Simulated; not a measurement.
# 2H-VS2 monolayer in a perpendicular field, part 2 of 2

Aim: how the 2H-VS2 monolayer screens a field along its normal, and what the field does to its bands. A positive field points along +c.

Plane-wave DFT, PBE-D3(BJ), built-in PAW (set soft_1); PAW set soft_1.

So far. Step 2 (Relaxation): The lattice constant a goes from 3.170 to 3.142 Å.

## 3. Single point, field 0

A sawtooth potential applies the field, turning back in the middle of the vacuum. With the dipole correction the typed value is the field outside the slab. The induced dipole is small, so the SCF threshold is tight.

The cell differs from the one that the last finished run ended in (c 37.448 → 20.985 Å).

File input.yaml:

```yaml
crystal:
  lattice:
    - [3.1422564107, 0.0, 0.0]
    - [-1.5711282054, 2.7212738769, 0.0]
    - [0.0, 0.0, 20.984939067]
  atoms:
    - { symbol: S, position: [0.3333333333, 0.6666666667, 0.4288790151], spin: -0.02 }
    - { symbol: V, position: [0.0, 0.0, 0.5], spin: 0.74 }
    - { symbol: S, position: [0.3333333333, 0.6666666667, 0.5711209849], spin: -0.02 }
magnetization:
  spin_polarized: true
kpoints:
  mp_grid: { grid: [18, 18, 1] }
  band_path:
    path: [[0, 0, 0], [0.5, 0, 0], [0.33333333, 0.33333333, 0], [0, 0, 0]]
    npoints: 16
hamiltonian:
  xc: pbe
  dispersion: d3bj
  pseudopotentials: { kind: paw, paw: { folder: soft_1 } }
scf:
  occupations: { method: fermi_dirac, width: 0.02585 }
  convergence: { dr2_threshold: 1.0e-10 }
efield:
  axis: 3
  dipole_correction: true
  ramp_position: 0.97
  ramp_width: 0.06
  amplitude: 0
output:
  dos: { projected: true, e_range: [-6, 5] }
  write_potential: true
  write_density: true
  volumetric_format: npy
  elf: true
```

The run is started by

```console
$ dft run input.yaml --threads 2 --pin off --max-ram 3072MiB --backend cpu --events-out ev --progress --plain --runs-dir out
```

Numbers of over 12 decimals in the logs are rounded to 6 here.

What it wrote:

```text
[...]
Crystal: 3 atoms, lattice volume = 179.441 Å³
Basis set: ecut = 420 eV, 3467 PW (Γ)
Bands: 17, of which v1, the nominal top of the filled ones, is band 13 counted from 1 (12 counted from 0)
Symmetry: 6 space group operations
k-points: 37 of 324 (time reversal used)
[...]
Starting moments: Σ|m| = 0.78 μB on 3 of 3 sites
[...]
SCF iter   1: F=—  HF=-4718.832147 eV  |F-HF|=—  |Δ(HF+E_count)|=         —  Δρ=2.00e-2 (↑2.00e-2 ↓1.20e-2)  dr2=1.91e0  dr2_m=1.54e-1  M=0.242 μB ∫|m|=0.287 μB  β_m=0.46  ethr=3.10e-3  p=0.000 e·Å  D=4.02e-15 V/Å  ΔV_dip=-0.00 eV  dr2_dipole=6.17e-9  V_vac-E_F(+/−)=6.40/6.40 eV  ⟨swp⟩=11.8  Hψ=10613  notcnv=0
[...]
efield: sawtooth ramp at fractional position 0.9700 (set: `efield.ramp_position`, or a place that a band, a saddle search or an elastic batch's reference lends), width 0.0600; the density the first Hamiltonian is built on has a dipole p = 0.000 e·Å; the dipole correction subtracts the counter field D = 4.02e-15 V/Å, which shifts the + side's vacuum level by -0.00 eV against the − side's; the planar-averaged density in the ramp window peaks in size at 8.3e-6 e/Å³
[...]
SCF iter   2: F=—  HF=-4719.175763 eV  |F-HF|=—  |Δ(HF+E_count)|=   3.44e-1  Δρ=1.05e-2 (↑1.05e-2 ↓6.86e-3)  dr2=3.94e-1  dr2_m=3.92e-2  M=0.278 μB ∫|m|=0.309 μB  β_m=0.42  ethr=3.10e-3  p=0.000 e·Å  D=1.01e-5 V/Å  ΔV_dip=-0.00 eV  dr2_dipole=9.80e-11  V_vac-E_F(+/−)=5.79/5.79 eV  ⟨swp⟩=2.9  Hψ=2698  notcnv=0  defer=4
density mixer auto → msr1: a metal under ldos (density of states about μ 1.09 of a free-electron gas's, 12 screened modes)
SCF iter   3: F=—  HF=-4719.915589 eV  |F-HF|=—  |Δ(HF+E_count)|=   7.40e-1  Δρ=3.82e-3 (↑2.87e-3 ↓3.82e-3)  dr2=5.84e-2  dr2_m=2.39e-3  M=0.392 μB ∫|m|=0.424 μB  β_m=0.57  ethr=1.58e-3  p=0.000 e·Å  D=9.31e-6 V/Å  ΔV_dip=-0.00 eV  dr2_dipole=1.30e-9  V_vac-E_F(+/−)=5.57/5.57 eV  ⟨swp⟩=3.1  Hψ=2703  notcnv=0  defer=4
[...]
SCF iter  16: F=-4720.076253 eV  HF=-4720.076253 eV  |F-HF|=1.00e-11  |Δ(HF+E_count)|=  7.28e-12  Δρ=1.93e-8 (↑1.93e-8 ↓1.76e-8)  dr2=4.86e-12  dr2_m=2.80e-13  M=0.971 μB ∫|m|=1.142 μB  ethr=1.00e-12  p=0.000 e·Å  D=2.52e-8 V/Å  ΔV_dip=-0.00 eV  dr2_dipole=6.76e-13  V_vac-E_F(+/−)=5.93/5.93 eV  ⟨swp⟩=2.4  Hψ=4229  notcnv=0
SCF 1 converged in 16 iterations: F = -4720.076253 eV  dr2 = 4.86e-12
[...]
NSCF: frozen V_eff on 49 k-points
efield: sawtooth ramp at fractional position 0.9700 (kept from the solve that this one continues, or follows in the run), width 0.0600; the density the first Hamiltonian is built on has a dipole p = 0.000 e·Å; the dipole correction subtracts the counter field D = 2.52e-8 V/Å, which shifts the + side's vacuum level by -0.00 eV against the − side's; the planar-averaged density in the ramp window peaks in size at 8.1e-6 e/Å³
SCF converged after 16 iterations
Magnetization: 0.9706 μB (12.9853 up, 12.0147 down)
Absolute magnetization: 1.1413 μB (∫|ρ↑−ρ↓|, with the PAW one-centre terms)
[...]
Per-site moments (μB) at R_I (Å): [(-0.023759, 0.969044), (0.786479, 0.969044), (-0.023759, 0.969044)]
Free energy (F): -4720.076253 eV
[...]
Internal energy: -4720.074449 eV  (E = F + TS)
E sigma→0 (E₀):  -4720.075351 eV
Entropy (-TS):   -0.001804 eV (-0.601 meV/atom)
Fermi energy:    -1.688369 eV
Dipole field:    D = -0.000001 V/Å  (p = -0.000001 e·Å, saw-weighted, corrected)
Work function:   Φ+ = 5.9271 eV   Φ− = 5.9271 eV
Levels:          The Fermi level and band energies are counted from a zero that moves with the ramp; work functions are not
[...]
--- Band table (eV; the first three rows and the last of 74) ---
  k-point 0 ↑: bands = [... 9 lower, -3.2771, -2.7422, -2.7422, -1.6790, 0.9337, 0.9337, 1.0732, 1.0732]
  k-point 1 ↑: bands = [... 9 lower, -3.3972, -2.8054, -2.6828, -1.6965, 0.8291, 0.9239, 0.9829, 1.0080]
  k-point 2 ↑: bands = [... 9 lower, -3.6664, -2.9762, -2.6227, -1.7613, 0.5856, 0.6188, 0.8306, 1.1114]
  k-point 36 ↓: bands = [... 9 lower, -4.9366, -4.7520, -3.1284, -0.8881, 0.3193, 1.0578, 1.3510, 2.3359]
```

The job ended after 29 s (2 threads of Arm Neoverse V1, shared host; peak memory 0.56 GiB; 57 s of CPU time).

This step gave:

```yaml
energy_at_zero_smearing: -4720.0754 eV
total_moment: 0.9706 μB
site_moments: -0.02376, 0.7865, -0.02376 μB
work_function_upper_face: 5.927 eV
dipole_along_the_normal: -1.13e-6 e·Å
```

Running mean over a fixed 2.8 Å (it still follows the layers) of the planar mean; the ramp of the sawtooth is left out. Table of electron's electrostatic potential energy less the Fermi level by z:

| z (Å) | electron's electrostatic potential energy less the Fermi level (eV) |
| --- | --- |
| 3.0 | 5.93 |
| 3.5 | 5.93 |
| 4.0 | 5.93 |
| 4.5 | 5.93 |
| 5.0 | 5.93 |
| 5.5 | 5.92 |
| 6.0 | 5.89 |
| 6.5 | 5.75 |
| 7.0 | 5.06 |
| 7.5 | 2.94 |
| 8.0 | 0.348 |
| 8.5 | -1.92 |
| 9.0 | -4.73 |
| 9.5 | -7.56 |
| 10.0 | -8.63 |
| 10.5 | -8.63 |
| 11.0 | -8.63 |
| 11.5 | -7.49 |
| 12.0 | -4.63 |
| 12.5 | -1.84 |
| 13.0 | 0.425 |
| 13.5 | 3.02 |
| 14.0 | 5.09 |
| 14.5 | 5.75 |
| 15.0 | 5.89 |
| 15.5 | 5.92 |
| 16.0 | 5.93 |
| 16.5 | 5.93 |
| 17.0 | 5.93 |
| 17.5 | 5.93 |
| 18.0 | 5.93 |

The density of states has structure finer than the step of the table below, so its rows give means over 0.25 eV, whole bins alone (the curve runs from -6 to 1.99 eV). Peaks (eV: height): total -4.700: 6.00, -3.680: 5.45, -3.240: 3.49, -1.340: 9.06, -0.790: 4.04, 1.250: 3.14, 1.550: 14.3; up -4.700: 4.66, -3.680: 3.79, -1.450: 3.22, -0.600: 3.12, 1.250: 3.14, 1.550: 14.3; down -4.620: 3.30, -3.520: 3.66, -3.240: 2.90, -2.360: 1.77, -1.340: 7.37, -0.790: 3.35, 0.290: 2.50.

Table of density of states by energy, zero at the Fermi level; means over each step; values in states/eV a cell:

| energy (eV) | total | up | down |
| --- | --- | --- | --- |
| -5.75 | 0.337 | 0.306 | 0.0312 |
| -5.50 | 0.967 | 0.532 | 0.435 |
| -5.25 | 1.40 | 0.877 | 0.526 |
| -5.00 | 2.10 | 1.13 | 0.964 |
| -4.75 | 3.22 | 1.94 | 1.28 |
| -4.50 | 2.79 | 0.740 | 2.05 |
| -4.25 | 0.919 | 0.452 | 0.467 |
| -4.00 | 1.21 | 0.806 | 0.406 |
| -3.75 | 3.80 | 2.74 | 1.06 |
| -3.50 | 3.17 | 0.782 | 2.39 |
| -3.25 | 1.35 | 0.593 | 0.754 |
| -3.00 | 2.23 | 1.25 | 0.981 |
| -2.75 | 2.54 | 1.37 | 1.17 |
| -2.50 | 2.83 | 1.50 | 1.33 |
| -2.25 | 2.36 | 1.05 | 1.31 |
| -2.00 | 2.18 | 1.23 | 0.956 |
| -1.75 | 2.29 | 1.39 | 0.904 |
| -1.50 | 3.72 | 2.03 | 1.70 |
| -1.25 | 4.97 | 1.65 | 3.32 |
| -1.00 | 2.81 | 1.34 | 1.47 |
| -0.75 | 1.77 | 1.01 | 0.762 |
| -0.50 | 1.78 | 1.78 | 0 |
| -0.25 | 0.960 | 0.960 | 0 |
| 0.00 | 0.799 | 0.321 | 0.478 |
| 0.25 | 1.67 | 0 | 1.67 |
| 0.50 | 1.05 | 0 | 1.05 |
| 0.75 | 0.604 | 0.00514 | 0.599 |
| 1.00 | 0.560 | 0.385 | 0.175 |
| 1.25 | 1.37 | 1.37 | 0 |
| 1.50 | 3.35 | 3.35 | 0 |
| 1.75 | 1.59 | 1.59 | 0 |

Projected DOS per atom over height of the atomic layer and energy from the Fermi level. Layers: S V S from below.

Ten even steps from '0' (0.04 states/eV) to '9' (1.88 states/eV), each cell a mean:
```
040
191
030
020
060
030
050
252
727
868
343
343
454
424
313
747
212
313
636
323
101
000
```
Columns: height of the atomic layer (Å) from 9 to 12.0; rows upwards: energy from the Fermi level (eV) from -5.96 to 1.96.

Projected DOS per atom, spin up over height of the atomic layer and energy from the Fermi level. Layers: S V S from below.

Values in states/eV, 22 rows by 3 columns, each cell a mean:
```
0.22 0.85 0.22
0.29 1.88 0.29
0.04 0.69 0.04
0.00 0.02 0.00
0.00 0.00 0.00
0.04 0.28 0.04
0.12 0.99 0.12
0.21 0.88 0.21
0.57 0.23 0.57
0.76 0.57 0.76
0.40 0.56 0.40
0.30 0.45 0.30
0.43 0.58 0.43
0.46 0.35 0.46
0.25 0.17 0.25
0.69 0.46 0.69
0.38 0.20 0.38
0.21 0.11 0.21
0.59 0.42 0.59
0.39 0.27 0.39
0.22 0.14 0.22
0.07 0.04 0.07
```
Columns: height of the atomic layer (Å) from 9 to 12.0; rows upwards: energy from the Fermi level (eV) from -5.96 to 1.96.

Projected DOS per atom, spin down over height of the atomic layer and energy from the Fermi level. Layers: S V S from below.

Ten even steps from '_' (0.00 states/eV) to '@' (1.24 states/eV), each cell a mean:
```
______
______
______
__==__
__@@__
__--__
______
..__..
**::**
**++**
::::::
------
------
--..--
::..::
**::**
..__..
--..--
==::==
::..::
..__..
______
```
Columns: height of the atomic layer (Å) from 9 to 12.0; rows upwards: energy from the Fermi level (eV) from -5.96 to 1.96.

Deep bands are left out, so band numbers here count from the lowest band kept and differ from the log's. Electronic bands along the path, in eV, zero at the Fermi level; # counts the bands kept:

| point | up #5 | up #6 | up #7 | up #8 | down #4 | down #5 | down #6 | down #7 |
| --- | --- | --- | --- | --- | --- | --- | --- | --- |
| Γ | -1.05 | -1.05 | 0.01 | 2.62 | -1.57 | -0.79 | -0.79 | 0.97 |
| halfway | -1.60 | -1.18 | -0.55 | 1.64 | -1.70 | -1.26 | -1.15 | 0.35 |
| M | -1.47 | -0.99 | -0.74 | 1.23 | -2.34 | -1.35 | -0.93 | 0.06 |
| halfway | -2.50 | -1.49 | -0.31 | 1.15 | -2.75 | -2.37 | -1.36 | 0.49 |
| K | -3.11 | -1.60 | -0.04 | 0.86 | -3.25 | -3.06 | -1.44 | 0.80 |
| halfway | -1.89 | -0.95 | -0.58 | 1.50 | -2.39 | -1.64 | -0.89 | 0.31 |
| Γ | -1.05 | -1.05 | 0.01 | 2.62 | -1.57 | -0.79 | -0.79 | 0.97 |

Site moment by atom:

| atom | site moment (μB) |
| --- | --- |
| S1 | -0.024 |
| V2 | 0.786 |
| S3 | -0.024 |

Spin density in the ca plane at fractional y = 0.667, with atoms of S within 0.2 Å of it.

Values in units of 1e-2 e/Å³, 5 rows by 16 columns, each cell a mean:
```
 0.0  0.0  0.0  0.0  0.0  0.0  0.0  0.2  4.3  4.3  0.2  0.0  0.0  0.0  0.0  0.0
 0.0  0.0  0.0  0.0  0.0  0.0  0.0 -0.3  2.7  2.7 -0.3  0.0  0.0  0.0  0.0  0.0
 0.0  0.0  0.0  0.0  0.0  0.0  0.7 -0.7 -0.2 -0.2 -0.7  0.7  0.0  0.0  0.0  0.0
 0.0  0.0  0.0  0.0  0.0  0.1  1.0 -0.3 -0.8 -0.8 -0.3  1.0  0.1  0.0  0.0  0.0
 0.0  0.0  0.0  0.0  0.0  0.0  0.1 -0.7  1.6  1.6 -0.7  0.1  0.0  0.0  0.0  0.0
```
Columns run along c (16.0 Å, from fractional 0.08 to 0.85 of the cell), rows up along a (3.1 Å). Atoms in or near the plane, at fractional coordinates: S at (0.43, 0.33), S at (0.57, 0.33).

Valence density in the ca plane at fractional y = 0.667, with atoms of S within 0.2 Å of it. It is the smooth field of the valence electrons, not physical close to the nuclei.

Ten even steps from '0' (0.0 e/Å³) to '9' (1.1 e/Å³), each cell a mean:
```
00000000000000000001122343222110000000000000
00000000000000000001122343221100000000000000
00000000000000000013443222344321000000000000
00000000000000000148996322589862000000000000
00000000000000000279589423695794100000000000
00000000000000000289479423694795100000000000
00000000000000000158997322599973000000000000
00000000000000000023554322345421000000000000
```
Columns run along c (16.0 Å, from fractional 0.08 to 0.85 of the cell), rows up along a (3.1 Å). Atoms in or near the plane, at fractional coordinates: S at (0.43, 0.33), S at (0.57, 0.33).

Electrostatic potential energy in the ca plane at fractional y = 0.667, with atoms of S within 0.2 Å of it. With pseudopotentials it is smooth inside the atoms' cores, unlike the true potential.

Values in eV, 5 rows by 16 columns, each cell a mean:
```
  4   4   4   4   4   4   3   0  -9  -9   0   3   4   4   4   4
  4   4   4   4   4   4   2  -6  -6  -6  -6   2   4   4   4   4
  4   4   4   4   4   4  -6 -36  -9  -9 -36  -6   4   4   4   4
  4   4   4   4   4   4  -9 -39 -12 -12 -39  -9   4   4   4   4
  4   4   4   4   4   4   0 -16  -6  -6 -16   0   4   4   4   4
```
Columns run along c (16.0 Å, from fractional 0.08 to 0.85 of the cell; values clipped at the 3rd and 97th percentile), rows up along a (3.1 Å). Atoms in or near the plane, at fractional coordinates: S at (0.43, 0.33), S at (0.57, 0.33).

The work function of the upper face is 5.93 eV.

## 4. Single point, field 0.1 V/Å

Changes to input.yaml since step 3:

```diff
@@ -26,7 +26,6 @@
   dipole_correction: true
-  ramp_position: 0.97
-  ramp_width: 0.06
-  amplitude: 0
+  ramp_position: 0.9404
+  ramp_width: 0.1191
+  amplitude: 0.1
 output:
-  dos: { projected: true, e_range: [-6, 5] }
   write_potential: true
@@ -34,2 +33 @@
   volumetric_format: npy
-  elf: true
```

What it wrote:

```text
[...]
Crystal: 3 atoms, lattice volume = 179.441 Å³
Basis set: ecut = 420 eV, 3467 PW (Γ)
Bands: 17, of which v1, the nominal top of the filled ones, is band 13 counted from 1 (12 counted from 0)
Symmetry: 6 space group operations
k-points: 37 of 324 (time reversal used)
[...]
Starting moments: Σ|m| = 0.78 μB on 3 of 3 sites
[...]
k-point 0 ↑: bands = [... 9 lower, -3.2776, -2.7424, -2.7424, -1.6792, 0.9333, 0.9333, 1.0730, 1.0730]
  k-point 1 ↑: bands = [... 9 lower, -3.3976, -2.8057, -2.6831, -1.6968, 0.8286, 0.9238, 0.9820, 1.0083]
  k-point 2 ↑: bands = [... 9 lower, -3.6668, -2.9765, -2.6231, -1.7615, 0.5845, 0.6193, 0.8302, 1.1111]
  k-point 36 ↓: bands = [... 9 lower, -4.9370, -4.7522, -3.1286, -0.8884, 0.3189, 1.0575, 1.3507, 2.3356]
[key lines of the parts left out:]
SCF converged after 17 iterations
Magnetization: 0.9706 μB (12.9853 up, 12.0147 down)
Free energy (F): -4720.077452 eV
Fermi energy:    -1.688628 eV
Dipole field:    D = 0.024177 V/Å  (p = 0.023976 e·Å, saw-weighted, corrected)
```

Wall time 29 s (2 threads); peak memory 0.56 GiB.

The dipole is 0.0240 e·Å.

## 5. Atoms held, field -0.1 V/Å

Changes to input.yaml since step 4:

```diff
@@ -28,3 +28,3 @@
   ramp_width: 0.1191
-  amplitude: 0.1
+  amplitude: -0.1
 output:
```

What it wrote:

```text
[...]
Crystal: 3 atoms, lattice volume = 179.441 Å³
Basis set: ecut = 420 eV, 3467 PW (Γ)
Bands: 17, of which v1, the nominal top of the filled ones, is band 13 counted from 1 (12 counted from 0)
Symmetry: 6 space group operations
k-points: 37 of 324 (time reversal used)
[...]
Starting moments: Σ|m| = 0.78 μB on 3 of 3 sites
[...]
k-point 0 ↑: bands = [... 9 lower, -3.2777, -2.7426, -2.7426, -1.6794, 0.9331, 0.9331, 1.0729, 1.0729]
  k-point 1 ↑: bands = [... 9 lower, -3.3977, -2.8059, -2.6833, -1.6969, 0.8284, 0.9236, 0.9818, 1.0082]
  k-point 2 ↑: bands = [... 9 lower, -3.6669, -2.9766, -2.6233, -1.7617, 0.5843, 0.6191, 0.8301, 1.1110]
  k-point 36 ↓: bands = [... 9 lower, -4.9372, -4.7524, -3.1288, -0.8886, 0.3188, 1.0573, 1.3505, 2.3354]
[key lines of the parts left out:]
SCF converged after 16 iterations
Magnetization: 0.9706 μB (12.9853 up, 12.0147 down)
Free energy (F): -4720.077452 eV
Fermi energy:    -1.688788 eV
Dipole field:    D = -0.024177 V/Å  (p = -0.023975 e·Å, saw-weighted, corrected)
```

Run time: 29 s. Hardware: 2 threads; peak memory 0.56 GiB; 56 s of CPU time.

The dipole is -0.0240 e·Å.

## 6. Response, atoms held

This step: plane-wave DFT, PBE-D3(BJ), built-in PAW (set soft_1); response to a field along the normal, atoms held; PAW set soft_1.

The dipoles give the slope, and the difference of two potentials shows where the field is screened.

This step gave:

* equivalent conductor thickness p/(ε₀AE): 5.074 Å
* distance between the outer atoms: 2.985 Å

Table of dipole of the cell by applied field:

| applied field (V/Å) | dipole of the cell (e·Å) |
| --- | --- |
| -0.1000 | -0.0240 |
| 0.0000 | -1.1e-6 |
| 0.1000 | 0.0240 |

The total moment stays at 0.971 μB for applied field from -0.1 to 0.1 V/Å.

Local field over the applied field, running mean. From the potentials at -0.1 and 0.1 V/Å; running mean over 2.5 Å. Table of local field over applied field by z:

| z (Å) | local field over applied field |
| --- | --- |
| 4.08 | 1.000 |
| 4.52 | 0.999 |
| 4.95 | 0.997 |
| 5.39 | 0.992 |
| 5.83 | 0.980 |
| 6.27 | 0.951 |
| 6.70 | 0.888 |
| 7.14 | 0.777 |
| 7.58 | 0.631 |
| 8.02 | 0.474 |
| 8.45 | 0.316 |
| 8.89 | 0.180 |
| 9.33 | 0.0933 |
| 9.76 | 0.0524 |
| 10.20 | 0.0305 |
| 10.78 | 0.0305 |
| 11.22 | 0.0524 |
| 11.66 | 0.0933 |
| 12.10 | 0.180 |
| 12.53 | 0.316 |
| 12.97 | 0.474 |
| 13.41 | 0.631 |
| 13.84 | 0.777 |
| 14.28 | 0.888 |
| 14.72 | 0.951 |
| 15.16 | 0.980 |
| 15.59 | 0.992 |
| 16.03 | 0.997 |
| 16.47 | 0.999 |
| 16.90 | 1.000 |

Electrons, planar mean, per unit field. Induced electron density against z:

z (Å), induced electron density (e/Å³ per V/Å) and a bar from the least value:
```
     4.08    0.00000 ###############
     4.37    0.00000 ###############
     4.81    0.00001 ###############
     5.10    0.00002 ###############
     5.54    0.00004 ###############
     5.83    0.00009 ###############
     6.12    0.00017 ################
     6.56    0.00042 #################
     6.85    0.00076 ##################
     7.14    0.00132 ####################
     7.58    0.00267 ##########################
     7.87    0.00360 ##############################
     8.31    0.00322 ############################
     8.60    0.00150 #####################
     8.89    0.00069 ##################
     9.33    0.00102 ###################
     9.62    0.00015 ################
     9.91   -0.00089 ###########
    10.35   -0.00036 #############
    10.64    0.00036 #################
    11.08    0.00089 ###################
    11.37   -0.00015 ##############
    11.66   -0.00102 ###########
    12.10   -0.00069 ############
    12.39   -0.00150 #########
    12.68   -0.00322 ##
    13.12   -0.00360 
    13.41   -0.00267 ####
    13.84   -0.00132 ##########
    14.14   -0.00076 ############
    14.43   -0.00042 #############
    14.86   -0.00017 ##############
    15.16   -0.00009 ###############
    15.45   -0.00004 ###############
    15.88   -0.00002 ###############
    16.18   -0.00001 ###############
    16.61    0.00000 ###############
    16.90    0.00000 ###############
```

By hand: between -0.1 and 0.1 V/Å the dipole changes by 0.04795 e·Å, a slope of 0.2398 e·Å²/V. A perfect conductor of thickness t has p = ε₀AEt, so t = 180.95 × 0.2398 / 8.551 = 5.07 Å (e/ε₀ = 180.95 V·Å, A in Å²).

The induced dipole is that of a conductor 5.07 Å thick.

## 7. Results

* gap without field: none
* work function, upper face: 5.93 eV
* equivalent conductor thickness, atoms held: 5.07 Å

**Reading.** The induced dipole equals that of a perfect conductor 5.07 Å thick, while the outer atoms lie 2.98 Å apart. There is no gap over 0.03 eV, with or without the field. For an open d or f shell that can be the fault of a semilocal functional without a Hubbard term. The magnetic order is the one reached from the typed start; other orders were not compared.

[Logs are printed without paths, hosts, clocks, repeated set-up lines and the standing remarks that a program may print on its own settings, such as how far it seeks lower states.]

[Hosts, paths, dates, database ids (printed as entryN), source tags and the programs' standing remarks are cut or masked in the printed files.]

[Maps of the electrostatic potential energy from the program leave out the sawtooth potential of an applied field or a dipole correction, so their vacuum need not be flat; planar profiles and work functions include it.]
